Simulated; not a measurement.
Records of electronic-structure calculations.

## Simulated STM of Au(110) with every second atom of each close-packed row removed

The cell holds 9 atoms: 9 Au. Its edges and angles: a = 4.080 Å, b = 5.770 Å, c = 22.770 Å, α = 90.0°, β = 90.0°, γ = 90.0°. Vacuum lies along c.

| Item | Value |
| --- | --- |
| method | plane-wave DFT, PBE, built-in PAW; Tersoff-Hamann images (and 1 further level or step) |
| program | unnamed code |
| settings of one run | cutoff 420 eV, 14×10×1 k-mesh, Fermi-Dirac occupations, smearing width 0.05 eV, surface Au(110) with every second atom of each close-packed row removed, biases (-0.05, -0.4, -1.2, 0.05, 0.4, 1.2) V, heights (3, 5) Å |
| cost | 4 runs, 3.7 min in all on 4 threads of Intel Xeon 6975P-C (Granite Rapids), shared host (the runs of this entry) |
| notes | The program’s warnings: xc potential rough in thin density. Windows of 0.1 eV or less hold few states of the mesh, so their images are sensitive to sampling. The in-plane cell was held at the value typed in, not relaxed. Spin-orbit coupling is left out, which matters for the bands of elements this heavy. |
| work function | 4.99 eV |
| filled states, sample bias -0.05 V, setpoint the mean density at 3 Å | corrugation 1.0 Å, highest over Au |
| filled states, sample bias -0.05 V, setpoint the mean density at 5 Å | corrugation 0.48 Å, highest 1.5 Å off the nearest upper atom (Au) |
| filled states, sample bias -0.4 V, setpoint the mean density at 3 Å | corrugation 1.2 Å, highest over Au |
| filled states, sample bias -0.4 V, setpoint the mean density at 5 Å | corrugation 0.63 Å, highest over Au |
| filled states, sample bias -1.2 V, setpoint the mean density at 3 Å | corrugation 1.1 Å, highest over Au |
| filled states, sample bias -1.2 V, setpoint the mean density at 5 Å | corrugation 0.56 Å, highest over Au |
| empty states, sample bias +0.05 V, setpoint the mean density at 3 Å | corrugation 1.00 Å, highest over Au |
| empty states, sample bias +0.05 V, setpoint the mean density at 5 Å | corrugation 0.50 Å, highest over Au |
| empty states, sample bias +0.4 V, setpoint the mean density at 3 Å | corrugation 0.93 Å, highest over Au |
| empty states, sample bias +0.4 V, setpoint the mean density at 5 Å | corrugation 0.56 Å, highest over Au |
| empty states, sample bias +1.2 V, setpoint the mean density at 3 Å | corrugation 1.1 Å, highest over Au |
| empty states, sample bias +1.2 V, setpoint the mean density at 5 Å | corrugation 0.60 Å, highest over Au |

The bright spots lie over Au or, by bias and height, over a site between the upper atoms in the filled states and over Au in the empty states, with corrugations from 0.48 to 1.2 Å. Between 3 and 5 Å the density falls as exp(−2κz) with κ from 1.11 to 1.29 Å⁻¹, so the current drops by a factor of 9.3 to 13 per ångström.

[Hosts, paths, dates, database ids (printed as entryN), source tags and the programs' standing remarks are cut or masked in the printed files.]
